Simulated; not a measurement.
# Simulated STM of Pd(110)-(2x1)-Ag surface alloy

Aim: Tersoff-Hamann images and vacuum spectra of Pd(110)-(2x1)-Ag surface alloy.

Program: an electronic-structure code. Level of theory: plane-wave DFT, PBE, built-in PAW, in the first sound run; inputs show where later runs differ. Results are calculated unless marked as measured.

This is a report of a sequence of runs, with most program output left out.

## (1) The starting structure

The cell holds 10 atoms: 9 Pd and 1 Ag. Cell: a = 3.890 Å, b = 5.501 Å, c = 22.897 Å, α = 90.0°, β = 90.0°, γ = 90.0°. Vacuum lies along c.

## (2) Relaxation

The structure is relaxed first, because levels and dipoles at a surface follow the positions of the outer atoms.

Input file input.yaml:

```yaml
crystal:
  lattice:
    - [3.89, 0.0, 0.0]
    - [0.0, 5.5012907576, 0.0]
    - [0.0, 0.0, 22.8972907576]
  atoms:
    - { symbol: Pd, position: [0.0, 0.0, 0.3712229578] }
    - { symbol: Pd, position: [0.0, 0.5, 0.3712229578] }
    - { symbol: Pd, position: [0.5, 0.25, 0.4312878233] }
    - { symbol: Pd, position: [0.5, 0.75, 0.4312878233] }
    - { symbol: Pd, position: [0.0, 0.0, 0.4913526887] }
    - { symbol: Pd, position: [0.0, 0.5, 0.4913526887] }
    - { symbol: Pd, position: [0.5, 0.25, 0.5514175542] }
    - { symbol: Pd, position: [0.5, 0.75, 0.5514175542] }
    - { symbol: Pd, position: [0.0, 0.0, 0.6114824197] }
    - { symbol: Ag, position: [0.0, 0.5, 0.6287770422] }
kpoints:
  mp_grid: { grid: [7, 5, 1] }
hamiltonian:
  xc: pbe
scf:
  occupations: { method: fermi_dirac, width: 0.1 }
  convergence: { dr2_threshold: 1.0e-08 }
efield:
  axis: 3
  dipole_correction: true
  ramp_position: 0.97
  ramp_width: 0.06
relax:
  f_tol: 0.015
  max_steps: 90
  constraints: [{ sites: [0, 1, 2, 3] }]
output:
  write_potential: true
  write_density: true
  volumetric_format: npy
```

On the command line:

```sh
$ dft run input.yaml --threads 4 --pin off --max-ram 6144MiB --backend cpu --events-out ev --progress --plain --runs-dir out
```

The job ended after 79 s (4 threads of Arm Neoverse V2, shared host; peak memory 1.5 GiB).

The steps of the relaxation:

```
step  energy less that of the first step (eV)  largest force component (eV/Å)
   1                                   0.0000                          0.7888
   2                                  -0.1494                          0.3226
   3                                  -0.1662                          0.0385
   4                                  -0.1664                          0.0031
```

The run keeps the 4 symmetry operations that it works with, so distortions that break them were not tested.

The atoms that moved most (Å):

```
atom     dx      dy      dz  length
Ag10  0.000   0.000  -0.150   0.150
 Pd8  0.000  -0.002   0.120   0.120
 Pd7  0.000   0.002   0.120   0.120
 Pd6  0.000   0.000   0.073   0.073
 Pd9  0.000   0.000   0.026   0.026
 Pd5  0.000   0.000   0.023   0.023
```

Final coordinates:

```cif
data_structure
_symmetry_space_group_name_H-M 'P 1'
_symmetry_Int_Tables_number 1
_cell_length_a 3.8900
_cell_length_b 5.5013
_cell_length_c 22.8973
_cell_angle_alpha 90.000
_cell_angle_beta 90.000
_cell_angle_gamma 90.000
_cell_volume 490.00
loop_
_atom_site_label
_atom_site_type_symbol
_atom_site_fract_x
_atom_site_fract_y
_atom_site_fract_z
_atom_site_occupancy
Pd1 Pd 0.00000 0.00000 0.37122 1
Pd2 Pd 0.00000 0.50000 0.37122 1
Pd3 Pd 0.50000 0.25000 0.43129 1
Pd4 Pd 0.50000 0.75000 0.43129 1
Pd5 Pd 0.00000 0.00000 0.49238 1
Pd6 Pd 0.00000 0.50000 0.49455 1
Pd7 Pd 0.50000 0.25039 0.55665 1
Pd8 Pd 0.50000 0.74961 0.55665 1
Pd9 Pd 0.00000 0.00000 0.61262 1
Ag10 Ag 0.00000 0.50000 0.62222 1
```

Numbers from this step:

| Property | Result |
| --- | --- |
| energy at zero smearing | -70342.4276 eV |
| work function, upper face | 4.532 eV |
| work function, lower face | 4.730 eV |
| dipole along the normal | 0.02346 e·Å |
| step between the vacuum levels | -0.1984 eV |

The relaxation took 4 steps and lowered the energy by 0.17 eV; the largest force on the free atoms ends at 0.0031 eV/Å.

The work function of the upper face is 4.53 eV.

## (3) Images and spectra

This step: plane-wave DFT, PBE, built-in PAW; Tersoff-Hamann images.

In the Tersoff-Hamann model the current follows the density of the states between the Fermi level and the bias, at the tip's place. That density is a faint tail, so the mesh is dense, empty bands are added and converged tightly, and narrow windows give the spectrum.

Input file input.yaml:

```yaml
crystal:
  lattice:
    - [3.89, 0.0, 0.0]
    - [0.0, 5.5012907576, 0.0]
    - [0.0, 0.0, 22.8972907576]
  atoms:
    - { symbol: Pd, position: [0.0, 0.0, 0.3712229578] }
    - { symbol: Pd, position: [0.0, 0.5, 0.3712229578] }
    - { symbol: Pd, position: [0.5, 0.25, 0.4312878233] }
    - { symbol: Pd, position: [0.5, 0.75, 0.4312878233] }
    - { symbol: Pd, position: [0.0, 0.0, 0.4923782781] }
    - { symbol: Pd, position: [0.0, 0.5, 0.4945483304] }
    - { symbol: Pd, position: [0.5, 0.25039347, 0.5566525136] }
    - { symbol: Pd, position: [0.5, 0.74960653, 0.5566525136] }
    - { symbol: Pd, position: [0.0, 0.0, 0.6126166387] }
    - { symbol: Ag, position: [0.0, 0.5, 0.6222214013] }
kpoints:
  mp_grid: { grid: [16, 12, 1] }
hamiltonian:
  xc: pbe
scf:
  occupations: { method: fermi_dirac, width: 0.05 }
  convergence: { dr2_threshold: 1.0e-09 }
  n_extra_bands: 22
efield:
  axis: 3
  dipole_correction: true
  ramp_position: 0.97
  ramp_width: 0.06
output:
  band_densities:
    - { e_range: [-0.3, 0] }
    - { e_range: [-1.0, 0] }
    - { e_range: [-2.0, 0] }
    - { e_range: [0, 0.3] }
    - { e_range: [0, 1.0] }
    - { e_range: [0, 2.0] }
    - { e_range: [-2.0, -1.8] }
    - { e_range: [-1.8, -1.6] }
    - { e_range: [-1.6, -1.4] }
    - { e_range: [-1.4, -1.2] }
    - { e_range: [-1.2, -1.0] }
    - { e_range: [-1.0, -0.8] }
    - { e_range: [-0.8, -0.6] }
    - { e_range: [-0.6, -0.4] }
    - { e_range: [-0.4, -0.2] }
    - { e_range: [-0.2, 0.0] }
    - { e_range: [0.0, 0.2] }
    - { e_range: [0.2, 0.4] }
    - { e_range: [0.4, 0.6] }
    - { e_range: [0.6, 0.8] }
    - { e_range: [0.8, 1.0] }
    - { e_range: [1.0, 1.2] }
    - { e_range: [1.2, 1.4] }
    - { e_range: [1.4, 1.6] }
    - { e_range: [1.6, 1.8] }
    - { e_range: [1.8, 2.0] }
  band_residual_tolerance: 0.0001
  dos: { projected: true, e_range: [-5, 4] }
  write_potential: true
  write_density: true
  volumetric_format: npy
```

It took 3 min on 4 threads; peak memory 3.7 GiB.

Numbers from this step:

```yaml
energy_at_zero_smearing: -70342.3709 eV
work_function_upper_face: 4.533 eV
dipole_along_the_normal: 0.02328 e·Å
decay_constant_at_minus_0p3_v: 1.251 Å⁻¹
decay_constant_at_minus_1_v: 1.237 Å⁻¹
decay_constant_at_minus_2_v: 1.259 Å⁻¹
decay_constant_at_plus_0p3_v: 1.045 Å⁻¹
decay_constant_at_plus_1_v: 1.050 Å⁻¹
decay_constant_at_plus_2_v: 1.057 Å⁻¹
step_between_the_vacuum_levels: -0.1968 eV
```

Tip height over the top atom over a1 and a2. Constant current at the density 3.040e-05 e/Å^3, sample bias +0.3 V.

Ten even steps from '0' (3.41 Å) to '9' (3.58 Å):
```
888776543221000012234567788
888776543211000011234567788
888776543210000001234567788
888766543210000001234566788
888776543210000001234567788
888776543210000001234567788
998876543211000011234567889
999887654321000012345678899
999987654321100112345678999
999987654321100112345678999
999987654321100112345678999
999887654321000012345678899
998876543211000011234567889
888776543210000001234567788
888776543210000001234567788
888766543210000001234566788
888776543210000001234567788
888776543211000011234567788
888776543221000012234567788
888776543221000012234567788
```
Columns: a1 from 0 to 0.963; rows upwards: a2 from 0 to 0.95.

Tip height over the top atom over a1 and a2. Constant current at the density 2.312e-04 e/Å^3, sample bias +2 V.

Values in Å, 12 rows by 16 columns, each cell a mean:
```
3.55 3.54 3.53 3.50 3.48 3.45 3.42 3.40 3.40 3.41 3.43 3.46 3.49 3.52 3.54 3.55
3.55 3.55 3.53 3.50 3.47 3.44 3.42 3.40 3.39 3.40 3.43 3.46 3.49 3.52 3.54 3.55
3.56 3.55 3.54 3.51 3.48 3.45 3.42 3.40 3.39 3.40 3.43 3.46 3.49 3.52 3.54 3.56
3.58 3.57 3.56 3.53 3.50 3.46 3.43 3.41 3.41 3.42 3.44 3.48 3.51 3.54 3.56 3.58
3.60 3.59 3.58 3.55 3.51 3.48 3.45 3.42 3.42 3.43 3.46 3.49 3.53 3.56 3.58 3.60
3.61 3.60 3.59 3.56 3.52 3.49 3.45 3.43 3.43 3.44 3.47 3.50 3.54 3.57 3.59 3.61
3.61 3.60 3.58 3.55 3.52 3.48 3.45 3.43 3.42 3.44 3.46 3.50 3.53 3.57 3.59 3.60
3.59 3.58 3.56 3.54 3.50 3.47 3.44 3.42 3.41 3.42 3.45 3.48 3.52 3.55 3.57 3.59
3.57 3.56 3.54 3.52 3.49 3.45 3.42 3.40 3.40 3.41 3.43 3.47 3.50 3.53 3.55 3.57
3.55 3.55 3.53 3.51 3.48 3.44 3.42 3.40 3.39 3.40 3.43 3.46 3.49 3.52 3.54 3.55
3.55 3.54 3.53 3.50 3.47 3.45 3.42 3.40 3.40 3.41 3.43 3.46 3.49 3.52 3.54 3.55
3.55 3.54 3.53 3.50 3.48 3.45 3.42 3.40 3.40 3.41 3.43 3.46 3.49 3.52 3.54 3.55
```
Columns: a1 from 0 to 0.963; rows upwards: a2 from 0 to 0.95.

Tip height over the top atom over a1 and a2. Constant current at the density 4.331e-05 e/Å^3, sample bias -1 V.

Ten even steps from '_' (3.33 Å) to '@' (3.63 Å):
```
@@@@@@@@%%%%##**++==--::::::::::::--==++**##%%%%@@@@@@
@@@@@@%%%%##****++==--::........::--==++****##%%%%@@@@
@@@@%%%%####**++==--::::........::::--==++**####%%%%@@
%%%%%%####**++++==--::..________..::--==++++**####%%%%
%%%%######**++==--::....________....::--==++**######%%
%%%%####****++==--::..____________..::--==++****####%%
%%%%####****++==--::..____________..::--==++****####%%
%%%%%%####**++==--::....________....::--==++**####%%%%
%%%%%%####**++==--::::..________..::::--==++**####%%%%
%%%%%%####**++++==--::..________..::--==++++**####%%%%
%%%%%%####**++==--::::..________..::::--==++**####%%%%
%%%%%%####**++==--::....________....::--==++**####%%%%
%%%%####****++==--::..____________..::--==++****####%%
%%%%####****++==--::..____________..::--==++****####%%
%%%%######**++==--::....________....::--==++**######%%
%%%%%%####**++++==--::..________..::--==++++**####%%%%
@@@@%%%%####**++==--::::........::::--==++**####%%%%@@
@@@@@@%%%%##****++==--::........::--==++****##%%%%@@@@
@@@@@@@@%%%%##**++==--::::::::::::--==++**##%%%%@@@@@@
@@@@@@@@%%%%##**++==----::::::::----==++**##%%%%@@@@@@
```
Columns: a1 from 0 to 0.963; rows upwards: a2 from 0 to 0.95.

Tip height over the top atom over a1 and a2. Constant current at the density 6.592e-05 e/Å^3, sample bias -2 V.

Ten even steps from '0' (3.36 Å) to '9' (3.62 Å):
```
777765543210000001234556777
777765543210000001234556777
777665443210000001234456677
777665543210000001234556677
777766543211000011234566777
888776554321111112345567788
888877654332111123345677888
999887665432222223456678899
999988765443222234456788999
999988765443322334456788999
999988765443222234456788999
999887665432222223456678899
888877654332111123345677888
888776554321111112345567788
777766543211000011234566777
777665543210000001234556677
777665443210000001234456677
777765543210000001234556777
777765543210000001234556777
777765543210000001234556777
```
Columns: a1 from 0 to 0.963; rows upwards: a2 from 0 to 0.95.

Density over a1 and a2. Constant height 3.5 Å over the top atom, sample bias -0.3 V.

Ten even steps from '0' (0.54 × 1e-5 e/Å³) to '9' (1.65 × 1e-5 e/Å³):
```
999877654322111122345677899
888776543321111112334567788
777665433211100111233456677
665554332111000011123345556
554443321110000001112334445
444333221100000000112233344
333332211000000000011223333
333322211000000000011222333
333322211000000000011222333
333322211000000000011222333
333322211000000000011222333
333322211000000000011222333
333332211000000000011223333
444333221100000000112233344
554443321110000001112334445
665554332111000011123345556
777665433211100111233456677
888776543321111112334567788
999877654322111122345677899
999887654322111122345678899
```
Columns: a1 from 0 to 0.963; rows upwards: a2 from 0 to 0.95.

The local density of states 4 A over the top atom by energy, zero at the Fermi level; values in e/(Å³ eV):

```
energy (eV)  mean over the cell  over Ag (atom 10)  over Pd (atom 9)
      -1.90              3.8e-6             6.1e-6            2.5e-6
      -1.70              5.9e-6             9.8e-6            3.8e-6
      -1.50              3.9e-6             5.5e-6            2.6e-6
      -1.30              5.6e-6             8.2e-6            4.4e-6
      -1.10              1.2e-5             1.7e-5            1.0e-5
      -0.90              1.4e-5             1.8e-5            1.7e-5
      -0.70              2.0e-5             2.6e-5            2.4e-5
      -0.50              1.0e-5             1.3e-5            1.3e-5
      -0.30              9.2e-6             9.1e-6            1.4e-5
      -0.10              9.0e-6             9.5e-6            1.5e-5
       0.10              1.8e-5             2.1e-5            1.8e-5
       0.30              7.3e-5             8.2e-5            8.1e-5
       0.50              5.8e-5             7.0e-5            6.3e-5
       0.70              4.5e-5             5.6e-5            4.8e-5
       0.90              4.5e-5             5.9e-5            4.5e-5
       1.10              2.8e-5             3.5e-5            3.0e-5
       1.30              4.9e-5             6.4e-5            4.9e-5
       1.50              2.0e-5             1.9e-5            2.5e-5
       1.70              5.5e-5             6.8e-5            6.4e-5
       1.90              1.3e-5             1.4e-5            1.5e-5
```

States from -0.3 to 0 eV. Planar mean of the window's density against height over the top atom:

```
height over the top atom (Å)  planar mean of the window's density (e/Å³)
                        1.50                                     0.00124
                        1.75                                      6.8e-4
                        2.00                                      3.7e-4
                        2.25                                      2.0e-4
                        2.50                                      1.1e-4
                        2.75                                      5.8e-5
                        3.00                                      3.1e-5
                        3.25                                      1.7e-5
                        3.50                                      9.0e-6
                        3.75                                      4.8e-6
                        4.00                                      2.6e-6
                        4.25                                      1.4e-6
                        4.50                                      7.4e-7
                        4.75                                      3.9e-7
                        5.00                                      2.1e-7
                        5.25                                      1.1e-7
                        5.50                                      6.0e-8
                        5.75                                      3.2e-8
                        6.00                                      1.7e-8
                        6.25                                      9.4e-9
                        6.50                                      5.1e-9
                        6.75                                      2.8e-9
                        7.00                                      1.5e-9
```

Projected DOS per atom over height of the atomic layer and energy from the Fermi level. Layers: Pd2 Pd2 Pd2 Pd2 AgPd from below.

Values in states/eV, 22 rows by 5 columns, each cell a mean:
```
0.01 0.02 0.02 0.02 0.03
0.01 0.02 0.02 0.02 0.04
0.02 0.02 0.02 0.03 0.08
0.02 0.04 0.03 0.04 0.08
0.03 0.04 0.03 0.04 0.07
0.03 0.04 0.04 0.05 0.08
0.05 0.06 0.07 0.07 0.12
0.06 0.07 0.08 0.08 0.14
0.14 0.13 0.16 0.14 0.24
1.73 1.81 1.70 1.33 0.77
3.17 2.43 2.15 2.31 1.62
2.72 2.07 1.49 2.55 2.05
2.60 1.87 2.01 2.30 1.98
2.67 1.26 1.85 1.46 1.70
2.72 1.84 1.99 2.20 1.84
2.34 1.93 1.94 2.18 1.61
1.85 2.13 1.93 2.13 2.28
1.88 2.69 1.58 1.79 2.46
0.86 1.69 1.51 1.27 2.83
0.86 2.09 2.35 1.77 3.45
0.49 1.75 2.71 2.03 2.25
0.14 0.44 0.73 0.61 0.74
```
Columns: height of the atomic layer (Å) from 8.5 to 14.1; rows upwards: energy from the Fermi level (eV) from -4.97 to 3.92.

Band density in the cb plane at fractional x = 0.000, with atoms of Pd and Ag within 0.2 Å of it.

Ten steps, logarithmic in the rise over the least value, from '0' (0.00 Å⁻³) to '9' (0.57 Å⁻³), each cell a mean:
```
00135899851268998404788864200000000000000000
00123577641146875202467542100000000000000000
00011244310013442100134321000000000000000000
00001112100001111000011110000000000000000000
00012344320013442100011100000000000000000000
00124678641035775310024310000000000000000000
00135899862157987420135521000000000000000000
00136899962158998520135521000000000000000000
00135789852146886310025411000000000000000000
00013466531024653100012210000000000000000000
00011222210001221000001100000000000000000000
00001122210012321000122211000000000000000000
00012466530125663101355432100000000000000000
00124789751257986303677653100000000000000000
00136899962379999504899974200000000000000000
```
Columns run along c (16.0 Å, from fractional 0.27 to 0.97 of the cell), rows up along b (5.5 Å). Atoms in or near the plane, at fractional coordinates: Pd at (0.37, 0.00), Pd at (0.37, 0.50), Pd at (0.49, 0.00), Pd at (0.49, 0.50), Pd at (0.61, 0.00), Ag at (0.62, 0.50).

Band density in the cb plane at fractional x = 0.000, with atoms of Pd and Ag within 0.2 Å of it.

Ten steps, logarithmic in the rise over the least value, from '0' (0.0 Å⁻³) to '9' (1.8 Å⁻³), each cell a mean:
```
00135899862258887314899864200000000000000000
00124677641146775213678753100000000000000000
00012344320013432101344432100000000000000000
00011222110001111000112211000000000000000000
00012344320013442100012211000000000000000000
00124677641136775310135421000000000000000000
00135899862158887520246632100000000000000000
00136899962158988520256642100000000000000000
00125788752147876410136531100000000000000000
00013455531024554210023311000000000000000000
00011222210011221000011111000000000000000000
00011222210012221000233321000000000000000000
00013566531135554202466542100000000000000000
00125788852257886314789863100000000000000000
00135899963268997415899974200000000000000000
```
Columns run along c (16.0 Å, from fractional 0.27 to 0.97 of the cell), rows up along b (5.5 Å). Atoms in or near the plane, at fractional coordinates: Pd at (0.37, 0.00), Pd at (0.37, 0.50), Pd at (0.49, 0.00), Pd at (0.49, 0.50), Pd at (0.61, 0.00), Ag at (0.62, 0.50).

Band density in the cb plane at fractional x = 0.000, with atoms of Pd and Ag within 0.2 Å of it.

Values in Å⁻³, 8 rows by 16 columns, each cell a mean:
```
0.0 0.3 1.8 0.6 0.4 1.4 0.2 1.2 1.5 0.1 0.0 0.0 0.0 0.0 0.0 0.0
0.0 0.1 0.2 0.1 0.1 0.1 0.0 0.1 0.2 0.0 0.0 0.0 0.0 0.0 0.0 0.0
0.0 0.1 0.4 0.1 0.1 0.3 0.1 0.0 0.1 0.0 0.0 0.0 0.0 0.0 0.0 0.0
0.0 0.4 2.4 0.7 0.6 1.9 0.3 0.2 0.6 0.1 0.0 0.0 0.0 0.0 0.0 0.0
0.0 0.3 1.8 0.6 0.4 1.4 0.2 0.1 0.5 0.1 0.0 0.0 0.0 0.0 0.0 0.0
0.0 0.1 0.2 0.1 0.1 0.2 0.0 0.0 0.1 0.0 0.0 0.0 0.0 0.0 0.0 0.0
0.0 0.1 0.4 0.1 0.1 0.3 0.1 0.3 0.4 0.0 0.0 0.0 0.0 0.0 0.0 0.0
0.0 0.4 2.4 0.7 0.5 1.7 0.2 1.5 2.0 0.1 0.0 0.0 0.0 0.0 0.0 0.0
```
Columns run along c (16.0 Å, from fractional 0.27 to 0.97 of the cell), rows up along b (5.5 Å). Atoms in or near the plane, at fractional coordinates: Pd at (0.37, 0.00), Pd at (0.37, 0.50), Pd at (0.49, 0.00), Pd at (0.49, 0.50), Pd at (0.61, 0.00), Ag at (0.62, 0.50).

By hand: a state at energy E under a flat barrier decays with κ = 0.512 √(barrier in eV) Å⁻¹. For the window at +0.3 V the mean barrier is 4.53 − (+0.15) = 4.38 eV, so κ = 1.07 Å⁻¹ for states at the zone centre; the fit gives 1.05 Å⁻¹. It is smaller, as where the barrier has not reached its full height so near the surface.

Over the biases and setpoints the corrugation runs from 0.17 to 0.45 Å.

## (4) Varying the input

A run with a changed input: it repeats the earlier run that gave the images with kpoints.mp_grid.grid from [16, 12, 1] to [4, 3, 1]; its output block differs too.

input.yaml, the sections that differ from step 3:

```yaml
kpoints:
  mp_grid: { grid: [4, 3, 1] }
output:
  band_densities: [{ e_range: [-1.0, 0] }, { e_range: [0, 1.0] }]
  write_potential: true
  write_density: true
  volumetric_format: npy
# crystal, hamiltonian, scf, efield: as in step 3
```

Wall time 15 s (4 threads); peak memory 1.4 GiB.

```
                                    quantity  this run  earlier run  difference
              work function, upper face (eV)     4.576        4.533       0.043
              work function, lower face (eV)     4.748        4.730       0.018
               dipole along the normal (e·Å)   0.02028      0.02328     -0.0030
                decay constant at -1 V (Å⁻¹)     1.245        1.237      0.0076
corrugation at -1 V, setpoint from 3.5 Å (Å)    0.2883       0.2973     -0.0089
                decay constant at +1 V (Å⁻¹)     1.049        1.050     -0.0010
corrugation at +1 V, setpoint from 3.5 Å (Å)    0.1971       0.2328      -0.036
```

What moves beyond 0.01 in its unit (for the dipole 0.5 % and 5e-5 e·Å, for corrugations under 0.1 Å a tenth of their size): dipole along the normal (-0.003 e·Å), work function, upper face (+0.0429 eV), corrugation at +1 V, setpoint from 3.5 Å (-0.0357 Å) and work function, lower face (+0.0175 eV).

The change shows in the results, which are not taken further.

[end of part 1 of 2]

[Logs are printed without paths, hosts, clocks, repeated set-up lines and the standing remarks that a program may print on its own settings, such as how far it seeks lower states.]

[Hosts, paths, dates, database ids (printed as entryN), source tags and the programs' standing remarks are cut or masked in the printed files.]
